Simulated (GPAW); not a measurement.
Records of electronic-structure calculations.

## S/Ta(100): work function by functional and basis

The cell holds 6 atoms: 5 Ta and 1 S. Its edges and angles: a = 3.310 Å, b = 3.310 Å, c = 22.986 Å, α = 90.0°, β = 90.0°, γ = 90.0°. Vacuum lies along c.

```xyz
6
Lattice="3.3100 0.0000 0.0000 0.0000 3.3100 0.0000 0.0000 0.0000 22.9861" Properties=species:S:1:pos:R:3
Ta    0.0000    0.0000    7.0000
Ta    1.6550    1.6550    8.6550
Ta    0.0000    0.0000   10.3100
Ta    1.6550    1.6550   11.9865
Ta    0.0000    0.0000   13.7503
S     1.6550    0.0000   15.4718
```

```yaml
method: GPAW, PAW setups; slab in vacuum (and 2 further levels or steps)
program: GPAW 26.7.0
settings_of_one_run: mode pw, cutoff 400 eV, PBE, k mesh (10, 10), fermi-dirac smearing, smearing width 0.1 eV, nbands 160, dipole on, probe 4.8 Å
cost: 9 runs, 3 h in all on 1 thread of Arm Neoverse V1, shared host (the runs of this entry)
notes: The in-plane lattice was kept as typed, which isn’t the functional’s own and leaves some strain; spin-orbit coupling and temperature are left out.
work_function_upper_and_lower_face: 5.809 and 3.975 eV
dipole_along_the_normal: -0.111 e Å
```

With plane waves and PBE the work function is 5.81 eV on the upper face and 3.98 eV on the lower. The two faces differ by 1.8 eV, the step that the slab's dipole makes (e p/(ε0 A) gives 1.8 eV), so the dipole layer is needed.

[Logs are printed without paths, hosts, clocks, repeated set-up lines and the standing remarks that a program may print on its own settings, such as how far it seeks lower states.]

[Hosts, paths, dates, database ids (printed as entryN), source tags and the programs' standing remarks are cut or masked in the printed files.]
